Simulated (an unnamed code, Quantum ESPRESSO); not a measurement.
# Complex bands of CaF2, fluorite type, lattice constant set to 5.201 Å, part 2 of 3

Aim: how fast states decay in the gap of CaF2, fluorite type, lattice constant set to 5.201 Å.

Quantum ESPRESSO 7.5; plane-wave DFT, LDA, GBRV ultrasoft pseudopotentials; cross-check by the unnamed code with PAW datasets.

So far. Step 2 (Ground state): The run needed 10 iterations to bring the estimated error under 1e-09 Ry.

## Step 3: Complex band structure

Level of this step: complex band structure by pwcond; plane-wave DFT, LDA, GBRV ultrasoft pseudopotentials (Quantum ESPRESSO).

ikind = 0 solves one period of the crystal for all kz, real and complex, at each energy and k across. ewind and epsproj trim the two-dimensional plane-wave basis; nz1 sets the subslabs.

File cbs.in:

```
&inputcond
  outdir = './out'
  prefixl = 'scf'
  band_file = 'cbs'
  ikind = 0
  ewind = 4.0
  epsproj = 1e-05
  nz1 = 7
  energy0 = 9.9
  denergy = -0.3
/
4
  0.00000000 0.00000000 1.00000000
  0.50000000 0.00000000 1.00000000
  0.50000000 0.50000000 1.00000000
  0.25000000 0.00000000 1.00000000
41
```

Run with:

```sh
OMP_NUM_THREADS=1 mpirun -n 2 pwcond.x -in cbs.in > cbs.out
```

The log of the run:

```text
[banner, memory and clock lines left out]
Program PWCOND v.7.5 starts

          URL

     ./out/scf.save/

     IMPORTANT: XC functional enforced from input :
     Exchange-correlation= PZ
                           (   1   1   0   0   0   0   0)
     Any further DFT definition will be discarded
     Please, verify this is what you really want

     Check: negative core charge=   -0.000001
     Reading collected, re-writing distributed wavefunctions

===== INPUT FILE containing the left lead =====

     GEOMETRY:

     lattice parameter (alat)  =       6.9498  a.u.
     the volume                =     474.7087 (a.u.)^3
     the cross section         =      48.2994 (a.u.)^2
     l of the unit cell        =       1.4142 (alat)
     number of atoms/cell      =            6
     number of atomic types    =            2

     crystal axes: (cart. coord. in units of alat)
               a(1) = (  1.0000  0.0000  0.0000 )
               a(2) = (  0.0000  1.0000  0.0000 )
               a(3) = (  0.0000  0.0000  1.4142 )

   Cartesian axes

     site n.     atom                  positions (alat units)
          1        Ca     tau(  1)=(  0.0000  0.0000  1.4142  )
          2        F      tau(  2)=(  0.5000  0.0000  0.3536  )
          3        F      tau(  3)=(  0.0000  0.5000  0.3536  )
          4        Ca     tau(  4)=(  0.5000  0.5000  0.7071  )
          5        F      tau(  5)=(  0.5000  0.0000  1.0607  )
          6        F      tau(  6)=(  0.0000  0.5000  1.0607  )

     nr1s                      =           27
     nr2s                      =           27
     nr3s                      =           40
     nr1sx                     =           27
     nr2sx                     =           27
     nr3sx                     =           40
     nr1                       =           32
     nr2                       =           32
     nr3                       =           45
     nr1x                      =           32
     nr2x                      =           32
     nr3x                      =           45

 _______________________________
  Radii of nonlocal spheres:

     type       ibeta     ang. mom.          radius (alat units)
       Ca         1         0                    0.2895
       Ca         2         0                    0.2895
       Ca         3         1                    0.2895
       Ca         4         1                    0.2895
       Ca         5         2                    0.2895
       Ca         6         2                    0.2895
       F          1         0                    0.2032
       F          2         0                    0.2032
       F          3         1                    0.2032
       F          4         1                    0.2032
----- General information -----

----- Complex band structure calculation -----

     nrx                       =           27
     nry                       =           27
     nz1                       =            7

     energy0               =         9.9E+00
     denergy               =        -3.0E-01
     nenergy               =         41
     ecut2d                =         4.0E+01
     ewind                 =         4.0E+00
     epsproj               =         1.0E-05

     number of k_|| points=    4
                       cryst. coord.
        k(    1) = (   0.0000000   0.0000000), wk =   0.2500000
        k(    2) = (   0.5000000   0.0000000), wk =   0.2500000
        k(    3) = (   0.5000000   0.5000000), wk =   0.2500000
        k(    4) = (   0.2500000   0.0000000), wk =   0.2500000
----- Information about left lead -----

     nocros                   =           18
     noins                    =           50
     norb                     =           86
     norbf                    =           86
     nrz                      =           40

      iorb      type   ibeta   ang. mom.   m       position (alat)
        1        1       1        0        1   taunew(   1)=(  0.0000  0.0000  0.0000)
        2        1       2        0        1   taunew(   2)=(  0.0000  0.0000  0.0000)
        3        1       3        1        1   taunew(   3)=(  0.0000  0.0000  0.0000)
        4        1       3        1        2   taunew(   4)=(  0.0000  0.0000  0.0000)
        5        1       3        1        3   taunew(   5)=(  0.0000  0.0000  0.0000)
        6        1       4        1        1   taunew(   6)=(  0.0000  0.0000  0.0000)
        7        1       4        1        2   taunew(   7)=(  0.0000  0.0000  0.0000)
        8        1       4        1        3   taunew(   8)=(  0.0000  0.0000  0.0000)
        9        1       5        2        1   taunew(   9)=(  0.0000  0.0000  0.0000)
       10        1       5        2        2   taunew(  10)=(  0.0000  0.0000  0.0000)
       11        1       5        2        3   taunew(  11)=(  0.0000  0.0000  0.0000)
       12        1       5        2        4   taunew(  12)=(  0.0000  0.0000  0.0000)
       13        1       5        2        5   taunew(  13)=(  0.0000  0.0000  0.0000)
       14        1       6        2        1   taunew(  14)=(  0.0000  0.0000  0.0000)
       15        1       6        2        2   taunew(  15)=(  0.0000  0.0000  0.0000)
       16        1       6        2        3   taunew(  16)=(  0.0000  0.0000  0.0000)
       17        1       6        2        4   taunew(  17)=(  0.0000  0.0000  0.0000)
       18        1       6        2        5   taunew(  18)=(  0.0000  0.0000  0.0000)
       19        2       1        0        1   taunew(  19)=(  0.5000  0.0000  0.3536)
       20        2       2        0        1   taunew(  20)=(  0.5000  0.0000  0.3536)
       21        2       3        1        1   taunew(  21)=(  0.5000  0.0000  0.3536)
       22        2       3        1        2   taunew(  22)=(  0.5000  0.0000  0.3536)
       23        2       3        1        3   taunew(  23)=(  0.5000  0.0000  0.3536)
       24        2       4        1        1   taunew(  24)=(  0.5000  0.0000  0.3536)
       25        2       4        1        2   taunew(  25)=(  0.5000  0.0000  0.3536)
       26        2       4        1        3   taunew(  26)=(  0.5000  0.0000  0.3536)
       27        2       1        0        1   taunew(  27)=(  0.0000  0.5000  0.3536)
       28        2       2        0        1   taunew(  28)=(  0.0000  0.5000  0.3536)
       29        2       3        1        1   taunew(  29)=(  0.0000  0.5000  0.3536)
       30        2       3        1        2   taunew(  30)=(  0.0000  0.5000  0.3536)
       31        2       3        1        3   taunew(  31)=(  0.0000  0.5000  0.3536)
       32        2       4        1        1   taunew(  32)=(  0.0000  0.5000  0.3536)
       33        2       4        1        2   taunew(  33)=(  0.0000  0.5000  0.3536)
       34        2       4        1        3   taunew(  34)=(  0.0000  0.5000  0.3536)
       35        1       1        0        1   taunew(  35)=(  0.5000  0.5000  0.7071)
       36        1       2        0        1   taunew(  36)=(  0.5000  0.5000  0.7071)
       37        1       3        1        1   taunew(  37)=(  0.5000  0.5000  0.7071)
       38        1       3        1        2   taunew(  38)=(  0.5000  0.5000  0.7071)
       39        1       3        1        3   taunew(  39)=(  0.5000  0.5000  0.7071)
       40        1       4        1        1   taunew(  40)=(  0.5000  0.5000  0.7071)
       41        1       4        1        2   taunew(  41)=(  0.5000  0.5000  0.7071)
       42        1       4        1        3   taunew(  42)=(  0.5000  0.5000  0.7071)
       43        1       5        2        1   taunew(  43)=(  0.5000  0.5000  0.7071)
       44        1       5        2        2   taunew(  44)=(  0.5000  0.5000  0.7071)
       45        1       5        2        3   taunew(  45)=(  0.5000  0.5000  0.7071)
       46        1       5        2        4   taunew(  46)=(  0.5000  0.5000  0.7071)
       47        1       5        2        5   taunew(  47)=(  0.5000  0.5000  0.7071)
       48        1       6        2        1   taunew(  48)=(  0.5000  0.5000  0.7071)
       49        1       6        2        2   taunew(  49)=(  0.5000  0.5000  0.7071)
       50        1       6        2        3   taunew(  50)=(  0.5000  0.5000  0.7071)
       51        1       6        2        4   taunew(  51)=(  0.5000  0.5000  0.7071)
       52        1       6        2        5   taunew(  52)=(  0.5000  0.5000  0.7071)
       53        2       1        0        1   taunew(  53)=(  0.5000  0.0000  1.0607)
       54        2       2        0        1   taunew(  54)=(  0.5000  0.0000  1.0607)
       55        2       3        1        1   taunew(  55)=(  0.5000  0.0000  1.0607)
       56        2       3        1        2   taunew(  56)=(  0.5000  0.0000  1.0607)
       57        2       3        1        3   taunew(  57)=(  0.5000  0.0000  1.0607)
       58        2       4        1        1   taunew(  58)=(  0.5000  0.0000  1.0607)
       59        2       4        1        2   taunew(  59)=(  0.5000  0.0000  1.0607)
       60        2       4        1        3   taunew(  60)=(  0.5000  0.0000  1.0607)
       61        2       1        0        1   taunew(  61)=(  0.0000  0.5000  1.0607)
       62        2       2        0        1   taunew(  62)=(  0.0000  0.5000  1.0607)
       63        2       3        1        1   taunew(  63)=(  0.0000  0.5000  1.0607)
       64        2       3        1        2   taunew(  64)=(  0.0000  0.5000  1.0607)
       65        2       3        1        3   taunew(  65)=(  0.0000  0.5000  1.0607)
       66        2       4        1        1   taunew(  66)=(  0.0000  0.5000  1.0607)
       67        2       4        1        2   taunew(  67)=(  0.0000  0.5000  1.0607)
       68        2       4        1        3   taunew(  68)=(  0.0000  0.5000  1.0607)
       69        1       1        0        1   taunew(  69)=(  0.0000  0.0000  1.4142)
       70        1       2        0        1   taunew(  70)=(  0.0000  0.0000  1.4142)
       71        1       3        1        1   taunew(  71)=(  0.0000  0.0000  1.4142)
       72        1       3        1        2   taunew(  72)=(  0.0000  0.0000  1.4142)
       73        1       3        1        3   taunew(  73)=(  0.0000  0.0000  1.4142)
       74        1       4        1        1   taunew(  74)=(  0.0000  0.0000  1.4142)
       75        1       4        1        2   taunew(  75)=(  0.0000  0.0000  1.4142)
       76        1       4        1        3   taunew(  76)=(  0.0000  0.0000  1.4142)
       77        1       5        2        1   taunew(  77)=(  0.0000  0.0000  1.4142)
       78        1       5        2        2   taunew(  78)=(  0.0000  0.0000  1.4142)
       79        1       5        2        3   taunew(  79)=(  0.0000  0.0000  1.4142)
       80        1       5        2        4   taunew(  80)=(  0.0000  0.0000  1.4142)
       81        1       5        2        5   taunew(  81)=(  0.0000  0.0000  1.4142)
       82        1       6        2        1   taunew(  82)=(  0.0000  0.0000  1.4142)
       83        1       6        2        2   taunew(  83)=(  0.0000  0.0000  1.4142)
       84        1       6        2        3   taunew(  84)=(  0.0000  0.0000  1.4142)
       85        1       6        2        4   taunew(  85)=(  0.0000  0.0000  1.4142)
       86        1       6        2        5   taunew(  86)=(  0.0000  0.0000  1.4142)
 ngper, shell number =          145          23
 ngper, n2d =          145         112
---  E-Ef =    9.9000000  k =    0.0000000   0.0000000
---  ie =          1  ik =          1
 Nchannels of the left tip =            2
 Right moving states:
   k1(2pi/a)   k2(2pi/a)   E-Ef (eV)
   0.3712763  -0.0000000   9.9000000
   0.4541667   0.0000000   9.9000000
 Left moving states:
   k1(2pi/a)   k2(2pi/a)   E-Ef (eV)
  -0.3712763  -0.0000000   9.9000000
  -0.4541667   0.0000000   9.9000000

---  E-Ef =    9.6000000  k =    0.0000000   0.0000000
---  ie =          2  ik =          1
 Nchannels of the left tip =            2
 Right moving states:
   k1(2pi/a)   k2(2pi/a)   E-Ef (eV)
   0.1078861  -0.0000000   9.6000000
   0.3794903  -0.0000000   9.6000000
 Left moving states:
   k1(2pi/a)   k2(2pi/a)   E-Ef (eV)
  -0.1078861  -0.0000000   9.6000000
  -0.3794903   0.0000000   9.6000000
[... further energies and points left out ...]
---  E-Ef =   -1.8000000  k =    0.2500000   0.0000000
---  ie =         40  ik =          4
 Nchannels of the left tip =            3
 Right moving states:
   k1(2pi/a)   k2(2pi/a)   E-Ef (eV)
  -0.1431905   0.0000000  -1.8000000
   0.3735619   0.0000000  -1.8000000
   0.4821507   0.0000000  -1.8000000
 Left moving states:
   k1(2pi/a)   k2(2pi/a)   E-Ef (eV)
   0.1431905   0.0000000  -1.8000000
  -0.3735619   0.0000000  -1.8000000
  -0.4821507  -0.0000000  -1.8000000

---  E-Ef =   -2.1000000  k =    0.2500000   0.0000000
---  ie =         41  ik =          4
 Nchannels of the left tip =            2
 Right moving states:
   k1(2pi/a)   k2(2pi/a)   E-Ef (eV)
   0.2032063  -0.0000000  -2.1000000
  -0.4061650  -0.0000000  -2.1000000
 Left moving states:
   k1(2pi/a)   k2(2pi/a)   E-Ef (eV)
  -0.2032063  -0.0000000  -2.1000000
   0.4061650   0.0000000  -2.1000000

Note: The following floating-point exceptions are signalling: IEEE_UNDERFLOW_FLAG
Note: The following floating-point exceptions are signalling: IEEE_UNDERFLOW_FLAG
```

This step gave:

* peak of the smallest κ at the zone centre: 0.521 Å⁻¹
* energy of the peak at the zone centre: 3.9 eV
* peak of the smallest κ at (1/2, 0): 0.715 Å⁻¹
* peak of the smallest κ at (1/4, 0): 0.615 Å⁻¹

K across = (0, 0) in the cell's reciprocal vectors; values within 0.0025 1/Å of each other count once, columns are sorted by size at each energy, a dash where no further value was kept. Table of Im kz of the slowest decaying states by energy, zero at the highest filled level of the SCF mesh:

| energy (eV) | decay 1 (Å⁻¹) | decay 2 (Å⁻¹) | decay 3 (Å⁻¹) |
| --- | --- | --- | --- |
| -2.10 | 0.975 | 1.34 | 1.39 |
| -1.50 | 0.345 | 0.912 | 1.32 |
| -0.90 | 0.392 | 0.788 | 1.29 |
| -0.30 | 0.262 | 1.26 | 1.29 |
| 0.00 | 0.198 | 0.546 | 1.25 |
| 0.30 | 0.225 | 0.276 | 0.691 |
| 0.90 | 0.37 | 0.373 | 0.843 |
| 1.20 | 0.407 | 0.416 | 0.893 |
| 1.80 | 0.456 | 0.485 | 0.968 |
| 2.40 | 0.489 | 0.534 | 1.02 |
| 3.00 | 0.51 | 0.569 | 1.06 |
| 3.60 | 0.52 | 0.593 | 1.02 |
| 4.20 | 0.519 | 0.609 | 0.967 |
| 4.80 | 0.508 | 0.618 | 0.909 |
| 5.40 | 0.484 | 0.619 | 0.844 |
| 6.00 | 0.444 | 0.614 | 0.769 |
| 6.60 | 0.383 | 0.602 | 0.678 |
| 6.90 | 0.34 | 0.593 | 0.624 |
| 7.50 | 0.207 | 0.485 | 0.568 |
| 8.10 | 0.228 | 0.532 | 0.668 |
| 8.70 | 0.48 | 0.597 | 0.662 |
| 9.30 | 0.127 | 0.384 | 0.403 |
| 9.90 | 0.274 | 0.408 | 1.03 |

K across = (0, 0) in the cell's reciprocal vectors. The Re kz of states that move upwards by energy, zero at the highest filled level of the SCF mesh:

| energy (eV) | channel 1 (Å⁻¹) | channel 2 (Å⁻¹) | channel 3 (Å⁻¹) | channel 4 (Å⁻¹) |
| --- | --- | --- | --- | --- |
| -2.10 | -0.364 | -0.364 | 0.400 | 0.574 |
| -1.50 | -0.481 | 0.593 | - | - |
| -1.20 | -0.529 | -0.404 | - | - |
| -0.60 | -0.349 | -0.223 | - | - |
| -0.30 | -0.239 | -0.0535 | 0.496 | 0.496 |
| 0.00 | -0.0156 | - | - | - |
| 0.30 | - | - | - | - |
| 0.90 | - | - | - | - |
| 1.20 | - | - | - | - |
| 1.80 | - | - | - | - |
| 2.10 | - | - | - | - |
| 2.70 | - | - | - | - |
| 3.30 | - | - | - | - |
| 3.60 | - | - | - | - |
| 4.20 | - | - | - | - |
| 4.50 | - | - | - | - |
| 5.10 | - | - | - | - |
| 5.70 | - | - | - | - |
| 6.00 | - | - | - | - |
| 6.60 | - | - | - | - |
| 6.90 | - | - | - | - |
| 7.50 | - | - | - | - |
| 8.10 | 0.211 | - | - | - |
| 8.40 | 0.242 | 0.308 | - | - |
| 9.00 | - | - | - | - |
| 9.30 | - | - | - | - |
| 9.90 | 0.449 | 0.549 | - | - |

K across = (1/2, 0) in the cell's reciprocal vectors; values within 0.0025 1/Å of each other count once, columns are sorted by size at each energy, a dash where no further value was kept. Table of Im kz of the slowest decaying states by energy, zero at the highest filled level of the SCF mesh:

| energy (eV) | decay 1 (Å⁻¹) | decay 2 (Å⁻¹) | decay 3 (Å⁻¹) |
| --- | --- | --- | --- |
| -2.10 | 0.316 | 0.413 | - |
| -1.80 | 0.126 | 1.71 | 1.94 |
| -1.50 | 0.01 | 0.095 | 0.145 |
| -1.20 | 0.146 | 1.69 | 1.88 |
| -0.90 | 0.149 | 0.154 | 0.352 |
| -0.60 | 0.422 | 0.535 | - |
| -0.30 | 0.551 | 0.651 | - |
| 0.00 | 0.242 | 0.639 | 0.736 |
| 0.30 | 0.352 | 0.705 | 0.802 |
| 0.60 | 0.425 | 0.758 | 0.855 |
| 0.90 | 0.479 | 0.802 | 0.898 |
| 1.20 | 0.522 | 0.838 | 0.933 |
| 1.50 | 0.558 | 0.868 | 0.962 |
| 1.80 | 0.588 | 0.895 | 0.986 |
| 2.10 | 0.613 | 0.917 | 1.00 |
| 2.40 | 0.634 | 0.937 | 1.02 |
| 2.70 | 0.653 | 0.953 | 1.03 |
| 3.00 | 0.668 | 0.967 | 1.03 |
| 3.30 | 0.681 | 0.98 | 1.03 |
| 3.60 | 0.692 | 0.99 | 1.03 |
| 4.20 | 0.708 | 1.00 | 1.01 |
| 4.50 | 0.712 | 1.00 | 1.01 |
| 4.80 | 0.715 | 0.986 | 1.01 |
| 5.10 | 0.715 | 0.968 | 1.01 |
| 5.40 | 0.713 | 0.948 | 1.01 |
| 5.70 | 0.708 | 0.928 | 1.01 |
| 6.00 | 0.699 | 0.907 | 1.01 |
| 6.30 | 0.685 | 0.888 | 1.01 |
| 6.60 | 0.665 | 0.869 | 1.00 |
| 6.90 | 0.639 | 0.853 | 0.993 |
| 7.20 | 0.606 | 0.84 | 0.982 |
| 7.50 | 0.565 | 0.829 | 0.97 |
| 8.10 | 0.456 | 0.813 | 0.934 |
| 8.40 | 0.381 | 0.808 | 0.909 |
| 8.70 | 0.279 | 0.806 | 0.877 |
| 9.00 | 0.074 | 0.808 | 0.833 |
| 9.30 | 0.768 | 0.818 | 0.948 |
| 9.60 | 0.65 | 0.834 | 0.84 |
| 9.90 | 0.046 | 0.677 | 0.878 |

K across = (1/2, 1/2) in the cell's reciprocal vectors; values within 0.0025 1/Å of each other count once, columns are sorted by size at each energy, a dash where no further value was kept. Table of Im kz of the slowest decaying states by energy, zero at the highest filled level of the SCF mesh:

| energy (eV) | decay 1 (Å⁻¹) | decay 2 (Å⁻¹) | decay 3 (Å⁻¹) |
| --- | --- | --- | --- |
| -2.10 | 0.33 | 1.21 | 1.85 |
| -1.50 | 0.354 | 0.357 | 1.03 |
| -0.90 | 0.541 | 0.743 | - |
| -0.30 | 0.201 | 0.244 | 0.652 |
| 0.00 | 0.026 | 0.389 | 0.694 |
| 0.30 | 0.48 | 0.593 | 0.729 |
| 0.90 | 0.601 | 0.785 | 0.872 |
| 1.20 | 0.644 | 0.808 | 0.948 |
| 1.80 | 0.712 | 0.843 | 1.05 |
| 2.40 | 0.763 | 0.868 | 1.12 |
| 3.00 | 0.803 | 0.883 | 1.17 |
| 3.60 | 0.834 | 0.888 | 1.20 |
| 4.20 | 0.859 | 0.882 | 1.22 |
| 4.80 | 0.863 | 0.879 | 1.23 |
| 5.40 | 0.829 | 0.895 | 1.23 |
| 6.00 | 0.776 | 0.909 | 1.23 |
| 6.60 | 0.699 | 0.92 | 1.21 |
| 6.90 | 0.65 | 0.925 | 1.20 |
| 7.50 | 0.515 | 0.934 | 1.17 |
| 8.10 | 0.251 | 0.254 | 0.941 |
| 8.70 | 0.126 | 0.131 | 0.948 |
| 9.30 | 0.304 | 0.94 | 0.954 |
| 9.90 | 0.276 | 0.667 | 0.911 |

K across = (1/4, 0) in the cell's reciprocal vectors; values within 0.0025 1/Å of each other count once, columns are sorted by size at each energy, a dash where no further value was kept. Table of Im kz of the slowest decaying states by energy, zero at the highest filled level of the SCF mesh:

| energy (eV) | decay 1 (Å⁻¹) | decay 2 (Å⁻¹) | decay 3 (Å⁻¹) |
| --- | --- | --- | --- |
| -2.10 | 0.138 | 0.683 | 0.702 |
| -1.50 | 0.246 | 0.655 | 0.674 |
| -0.90 | 0.099 | 0.166 | 0.504 |
| -0.30 | 0.467 | 0.768 | 0.939 |
| 0.00 | 0.159 | 0.215 | 0.611 |
| 0.30 | 0.285 | 0.307 | 0.701 |
| 0.90 | 0.417 | 0.819 | 0.998 |
| 1.20 | 0.455 | 0.461 | 0.861 |
| 1.80 | 0.512 | 0.527 | 0.926 |
| 2.40 | 0.553 | 0.573 | 0.974 |
| 3.00 | 0.582 | 0.606 | 1.01 |
| 3.60 | 0.601 | 0.629 | 1.04 |
| 4.20 | 0.612 | 0.644 | 1.06 |
| 4.80 | 0.615 | 0.65 | 1.04 |
| 5.40 | 0.61 | 0.649 | 0.977 |
| 6.00 | 0.595 | 0.638 | 0.907 |
| 6.60 | 0.567 | 0.615 | 0.837 |
| 6.90 | 0.545 | 0.597 | 0.801 |
| 7.50 | 0.481 | 0.532 | 0.734 |
| 8.10 | 0.372 | 0.387 | 0.665 |
| 8.70 | 0.144 | 0.592 | 0.602 |
| 9.30 | 0.508 | 0.512 | 0.533 |
| 9.90 | 0.331 | 0.394 | 1.03 |

(Part 2 of 3 ends here.)

[Logs are printed without paths, hosts, clocks, repeated set-up lines and the standing remarks that a program may print on its own settings, such as how far it seeks lower states.]

[Hosts, paths, dates, database ids (printed as entryN), source tags and the programs' standing remarks are cut or masked in the printed files.]

[Maps of the electrostatic potential energy from the unnamed code leave out the sawtooth potential of an applied field or a dipole correction, so their vacuum need not be flat; planar profiles and work functions include it.]
